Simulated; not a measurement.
## Pt(100) / 1 layer Ir(100) / Pt(100): conductance against the energy step

Wanted: the least effort in the energy step that serves for the transmission of Pt(100) / 1 layer Ir(100) / Pt(100).

Main program and level: unnamed code; plane-wave DFT, PBE, PAW files; ballistic transport by layer matching (Landauer), zero bias.

Most raw output is cut from this account.

## Step 1: The structure

The cell holds 10 atoms: 9 Pt and 1 Ir. Its edges and angles: a = 2.773 Å, b = 2.773 Å, c = 19.488 Å, α = 90.0°, β = 90.0°, γ = 90.0°. It derives from Pt and Ir. Regions: lead, 9 atoms (9 Pt); films, 1 atom (1 Ir). The structure is stacked along c, and the current runs across the ab planes.

## Step 2: Rung 1

This rung of a ladder sets the energy step to 0.038 eV. Energies from -0.27 to 0.27 eV in steps of 0.038 eV cover the slope of the Fermi function at 300 K, so the program can form a conductance.

The input, input.yaml:

```yaml
crystal:
  lattice:
    - [2.7731313745, 0.0, 0.0]
    - [0.0, 2.7731313745, 0.0]
    - [0.0, 0.0, 19.4879787422]
  atoms:
    - { symbol: Pt, position: [0.0, 0.0, 0.0503105023] }
    - { symbol: Pt, position: [0.5, 0.5, 0.150931507] }
    - { symbol: Pt, position: [0.0, 0.0, 0.2515525117] }
    - { symbol: Pt, position: [0.5, 0.5, 0.3521735163] }
    - { symbol: Ir, position: [0.0, 0.0, 0.4496894977] }
    - { symbol: Pt, position: [0.5, 0.5, 0.547205479] }
    - { symbol: Pt, position: [0.0, 0.0, 0.6478264837] }
    - { symbol: Pt, position: [0.5, 0.5, 0.7484474883] }
    - { symbol: Pt, position: [0.0, 0.0, 0.849068493] }
    - { symbol: Pt, position: [0.5, 0.5, 0.9496894977] }
kpoints:
  mp_grid: { grid: [11, 11, 2] }
hamiltonian:
  xc: pbe
scf:
  occupations: { method: fermi_dirac, width: 0.1 }
output:
  transmission:
    leads: [[0, 1]]
    kmesh: [18, 18]
    e_range: [-0.27, 0.27]
    de: 0.038
```

Command:

```bash
> dft run input.yaml --threads 4 --pin off --max-ram 8192MiB --backend cpu --events-out ev --progress --plain --runs-dir out
```

It took 43 s on 4 threads of Arm Neoverse V1, shared host; peak memory 0.87 GiB; 2.5 min of CPU time.

This step gave:

* free energy: -124642.3794 eV
* energy at zero smearing: -124642.1133 eV
* Fermi energy: 23.66 eV
* cell area: 7.690 Å²
* step of the lead's potential: 15.1 meV
* ballistic conductance of the lead: 2.18e15 S/m²
* estimated errors of the lead's conductance: 0, 6.9, 0.8 % (band edges, k-mesh, distance from neutral)
* lead conductance per cell: 2.167 G₀
* conductance of the junction: 1.36e15 S/m²
* junction conductance per cell: 1.350 G₀
* estimated errors of the junction's conductance: 0.2, 177, 9.3, 47.7, 1 % (energy step, band edges, k-mesh, leads' steps, distance from neutral)
* area resistance that the stack adds (contact term taken off, spin by spin): 0.2772 fΩ m²

Per spin. The transmission, zone mean by energy, zero at the Fermi level:

```csv
energy (eV),"transmission, zone mean"
-0.270,1.69
-0.232,1.70
-0.194,1.72
-0.156,1.62
-0.118,1.57
-0.080,1.55
-0.042,1.47
-0.004,1.34
0.034,1.28
0.072,1.20
0.110,1.10
0.148,0.989
0.186,0.935
0.224,0.931
0.262,0.908
```

Per spin. Open channels, zone mean, lead against energy, zero at the Fermi level:

```csv
energy (eV),"open channels, zone mean, lead"
-0.270,2.40
-0.232,2.49
-0.194,2.56
-0.156,2.38
-0.118,2.31
-0.080,2.31
-0.042,2.36
-0.004,2.21
0.034,2.08
0.072,1.90
0.110,1.71
0.148,1.63
0.186,1.42
0.224,1.32
0.262,1.21
```

Transmission over k1 and k2. At -0.0040 eV from the Fermi level (the log's summary may quote the solved energy on the other side of it).

Ten even steps from '0' (0.00) to '9' (2.90):
```
520577100700177502
004343122722134340
353665303630356635
974666534643566647
973566556565566537
811355656665655311
502035554445553020
402346644344664320
177665643834656677
402346644344664320
502035554445553020
811355656665655311
973566556565566537
974666534643566647
353665303630356635
004343122722134340
520577100700177502
850399854145899305
```
Columns: k1 (b1) from -0.5 to 0.444; rows upwards: k2 (b2) from -0.5 to 0.444.

The lead's potential steps by 15 meV from period to period, small in itself. The program estimates the junction's conductance to 9.3 % from the k-mesh, 1 % from the leads' distance from neutral and 48 % from their steps; more lead layers would test the latter.

By hand: 1/G − 1/G_lead = 1/1.360 − 1/2.183 = 0.277 fΩ m² with G in 10¹⁵ S/m².

## Step 3: Rung 2

This rung of a ladder sets the energy step to 0.026 eV.

Edit input.yaml of step 2 so:

```diff
@@ -27,2 +27,2 @@
     e_range: [-0.27, 0.27]
-    de: 0.038
+    de: 0.026
```

It took 46 s on 4 threads; peak memory 0.87 GiB; 2.7 min of CPU time.

This step gave:

```yaml
junction_conductance_per_cell: 1.348 G₀
estimated_errors_of_the_junction_s_conductance: 0.1, 0, 9.4, 11.7, 1 % (energy step, band edges, k-mesh, leads' steps, distance from neutral)
area_resistance_that_the_stack_adds_contact_term_taken_off_spin_by_spin: 0.2782 fΩ m²
```

Per spin. Transmission, zone mean against energy, zero at the Fermi level:

| energy (eV) | transmission, zone mean |
| --- | --- |
| -0.270 | 1.69 |
| -0.244 | 1.70 |
| -0.218 | 1.73 |
| -0.192 | 1.73 |
| -0.166 | 1.66 |
| -0.140 | 1.62 |
| -0.114 | 1.57 |
| -0.088 | 1.56 |
| -0.062 | 1.52 |
| -0.036 | 1.44 |
| -0.010 | 1.34 |
| 0.016 | 1.31 |
| 0.042 | 1.27 |
| 0.068 | 1.21 |
| 0.094 | 1.14 |
| 0.120 | 1.08 |
| 0.146 | 1.00 |
| 0.172 | 0.960 |
| 0.198 | 0.929 |
| 0.224 | 0.931 |
| 0.250 | 0.909 |

The conductance of the junction is 1.4e15 S/m², 0.12 % under the 1.4e15 S/m² of the last finished run, within the error estimates, leads' steps apart, of 177 and 9.4 %.

## Step 4: Rung 3

This rung of a ladder sets the energy step to 0.013 eV.

Edit input.yaml of step 3 so:

```diff
@@ -27,2 +27,2 @@
     e_range: [-0.27, 0.27]
-    de: 0.026
+    de: 0.013
```

The job ended after 62 s (4 threads; peak memory 0.87 GiB; 3.8 min of CPU time).

Numbers from this step:

* estimated errors of the junction's conductance: 0.1, 0, 9.4, 12.5, 1 % (energy step, band edges, k-mesh, leads' steps, distance from neutral)

Per spin. The transmission, zone mean by energy, zero at the Fermi level:

energy (eV), transmission, zone mean and a bar from the least value:
```
   -0.270       1.69 ############################
   -0.257       1.68 ############################
   -0.231       1.71 #############################
   -0.218       1.73 #############################
   -0.205       1.74 ##############################
   -0.192       1.73 #############################
   -0.179       1.69 ############################
   -0.166       1.66 ###########################
   -0.140       1.62 ##########################
   -0.127       1.59 ########################
   -0.101       1.57 ########################
   -0.088       1.56 #######################
   -0.062       1.52 ######################
   -0.049       1.47 ####################
   -0.036       1.44 ###################
   -0.010       1.34 ################
    0.003       1.33 ###############
    0.029       1.29 ##############
    0.042       1.27 #############
    0.055       1.26 #############
    0.081       1.17 #########
    0.094       1.14 ########
    0.120       1.08 ######
    0.133       1.05 #####
    0.159       0.97 ##
    0.172       0.96 ##
    0.185       0.94 #
    0.211       0.93 #
    0.224       0.93 #
    0.250       0.91 
    0.263       0.91
```

The conductance of the junction is 1.4e15 S/m², 0 % under the 1.4e15 S/m² of the last finished run, within the error estimates, leads' steps apart, of 9.4 and 9.4 %. The estimate from the leads' steps, 12 %, is larger still.

## Step 5: Rung 4

This rung of a ladder sets the energy step to 0.0065 eV.

Edit input.yaml of step 4 so:

```diff
@@ -27,2 +27,2 @@
     e_range: [-0.27, 0.27]
-    de: 0.013
+    de: 0.0065
```

Wall time 94 s (4 threads); peak memory 0.87 GiB.

This step gave:

```
estimated errors of the junction's conductance : 0, 0, 9.4, 13.2, 1 % (energy step, band edges, k-mesh, leads' steps, distance from neutral)
```

Per spin. Table of transmission, zone mean by energy, zero at the Fermi level:

```csv
energy (eV),"transmission, zone mean"
-0.270,1.69
-0.251,1.69
-0.231,1.71
-0.211,1.74
-0.205,1.74
-0.199,1.73
-0.179,1.69
-0.160,1.65
-0.140,1.62
-0.120,1.57
-0.101,1.57
-0.082,1.55
-0.069,1.54
-0.049,1.47
-0.029,1.42
-0.010,1.34
0.003,1.33
0.009,1.32
0.029,1.29
0.049,1.27
0.068,1.21
0.081,1.17
0.101,1.12
0.120,1.08
0.140,1.03
0.159,0.973
0.178,0.939
0.198,0.929
0.211,0.934
0.231,0.926
0.250,0.909
0.270,0.892
```

The conductance of the junction is 1.4e15 S/m², 0 % under the 1.4e15 S/m² of the last finished run, within the error estimates, leads' steps apart, of 9.4 and 9.4 %. The estimate from the leads' steps, 13 %, is larger still.

## Step 6: The ladder

Times are for 4 threads of Arm Neoverse V1, shared host. The series side by side:

| no. | rung (eV) | conductance of the junction (S/m²) | area resistance that the stack adds (contact term taken off, spin by spin) (fΩ m²) | time | memory (GiB) |
| --- | --- | --- | --- | --- | --- |
| 1 | 0.0065 | 1.36e15 | 0.2782 | 94 s | 0.87 |
| 2 | 0.013 | 1.36e15 | 0.2782 | 62 s | 0.87 |
| 3 | 0.026 | 1.36e15 | 0.2782 | 46 s | 0.87 |
| 4 | 0.038 | 1.36e15 | 0.2772 | 43 s | 0.87 |

The runs together. Transmission, zone mean against energy, zero at the Fermi level:

```
energy (eV)  0.0065  0.013  0.026  0.038
    -0.2570    1.68   1.68   1.69   1.69
    -0.2375    1.68   1.70   1.70   1.70
    -0.2180    1.73   1.73   1.73   1.71
    -0.2050    1.74   1.74   1.73   1.72
    -0.1985    1.73   1.74   1.73   1.72
    -0.1790    1.69   1.69   1.69   1.69
    -0.1595    1.65   1.64   1.65   1.63
    -0.1400    1.62   1.62   1.62   1.60
    -0.1205    1.57   1.58   1.58   1.57
    -0.1010    1.57   1.57   1.57   1.56
    -0.0815    1.55   1.55   1.55   1.55
    -0.0620    1.52   1.52   1.52   1.51
    -0.0425    1.47   1.46   1.46   1.47
    -0.0230    1.38   1.38   1.39   1.40
     0.0030    1.33   1.33   1.32   1.33
     0.0225    1.30   1.30   1.30   1.30
     0.0420    1.27   1.27   1.27   1.26
     0.0615    1.24   1.24   1.23   1.22
     0.0810    1.17   1.17   1.18   1.17
     0.1005    1.12   1.12   1.13   1.12
     0.1200    1.08   1.08   1.08   1.07
     0.1395    1.03   1.03   1.02   1.01
     0.1590   0.973  0.973  0.982  0.974
     0.1785   0.939  0.948  0.952  0.946
     0.1980   0.929  0.929  0.929  0.934
     0.2175   0.933  0.932  0.931  0.932
     0.2370   0.921  0.921  0.920  0.923
     0.2630   0.908  0.908      -      -
```

## Step 7: Results

```
conductance, energy step 0.038  : 1.360×10¹⁵ S/m²
conductance, energy step 0.026  : 1.358×10¹⁵ S/m²
conductance, energy step 0.013  : 1.358×10¹⁵ S/m²
conductance, energy step 0.0065 : 1.358×10¹⁵ S/m²
```

**Reading.** Over the ladder the conductance spans 0.13 %. Distance from the last rung (0.0065, 94 s): 0.038: 0.13 % in 43 s; 0.026: 0 % in 46 s; 0.013: 0 % in 62 s. From 0.038 on, every rung lies within 2 % of the last, at 45 % of its time. The area resistance, a difference of two terms and so more sensitive, spans 0.277 to 0.278 fΩ m² over the rungs at advised settings. The last rung is a reference, not a proven limit, and errors from the settings that all rungs share don't show in this ladder. Spin-orbit coupling is left out, which matters for Ir and Pt. The program's error estimates for the conductances, leads' steps apart, run from 9.4 to 177 %. Ir(100) is stretched by 2.1 % in plane to fit Pt(100).

[Logs are printed without paths, hosts, clocks, repeated set-up lines and the standing remarks that a program may print on its own settings, such as how far it seeks lower states.]

[Hosts, paths, dates, database ids (printed as entryN), source tags and the programs' standing remarks are cut or masked in the printed files.]
